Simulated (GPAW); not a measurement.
Entries from a set of simulations; values are calculated unless marked as measured.

## 2H-WS2 monolayer: simulated STM images

The cell holds 3 atoms: 2 S and 1 W. Cell: a = 3.185 Å, b = 3.185 Å, c = 17.144 Å, α = 90.0°, β = 90.0°, γ = 120.0°. Vacuum lies along c.

```xyz
3
Lattice="3.1853 0.0000 0.0000 -1.5927 2.7586 0.0000 0.0000 0.0000 17.1443" Properties=species:S:1:pos:R:3
S     0.0000    1.8391    7.0000
W     0.0000    0.0000    8.5721
S     0.0000    1.8391   10.1443
```

| Quantity | Value |
| --- | --- |
| method | GPAW, PAW setups; slab in vacuum (and 1 further level or step) |
| program | GPAW 26.7.0 |
| settings of one run | mode pw, cutoff 400 eV, PBE, k mesh (12, 12), fermi-dirac smearing, smearing width 0.05 eV, nbands 160, dipole on, probe 4.8 Å, height 3.5 Å, vac 7 Å, STM (-2, -1, 1.5) V |
| cost | 2 runs, 4.8 min in all on 1 thread of Intel Xeon Platinum 8259CL at 2.50GHz (Skylake/Cascade Lake), shared host (the runs of this entry) |
| notes | The images are of Tersoff-Hamann type: an s-wave tip, no tip-sample forces, heights closer than in a microscope. The layer’s cell and atoms come from the relaxation; spin-orbit coupling and temperature are left out. |
| work function, both faces (Fermi level placed in the gap by the smearing) | 4.80 eV |
| ionisation energy from the upper face (highest filled level on the mesh) | 5.73 eV |
| electron affinity from the upper face (lowest empty Kohn-Sham level on the mesh) | 3.91 eV |
| dipole along the normal | -1.9e-4 e Å |
| corrugation at -2 V | 0.171 Å |
| corrugation at -1 V | 0.0752 Å |
| corrugation at 1.5 V | 0.0330 Å |

The corrugation at constant current is largest at -2 V, where the tip height varies by 0.17 Å over the cell. Negative sample bias images filled states, positive bias empty ones. The levels nearest the Fermi level on the mesh lie 1.82 eV apart, so the slab is gapped there: the smearing puts the Fermi level inside the gap, and from either face the ionisation energy is the work function plus 0.92 eV. Both are Kohn-Sham levels on the mesh, and semilocal gaps are too small, so the affinity tends to come out too large and the ionisation energy too small.

[Logs are printed without paths, hosts, clocks, repeated set-up lines and the standing remarks that a program may print on its own settings, such as how far it seeks lower states.]

[Hosts, paths, dates, database ids (printed as entryN), source tags and the programs' standing remarks are cut or masked in the printed files.]
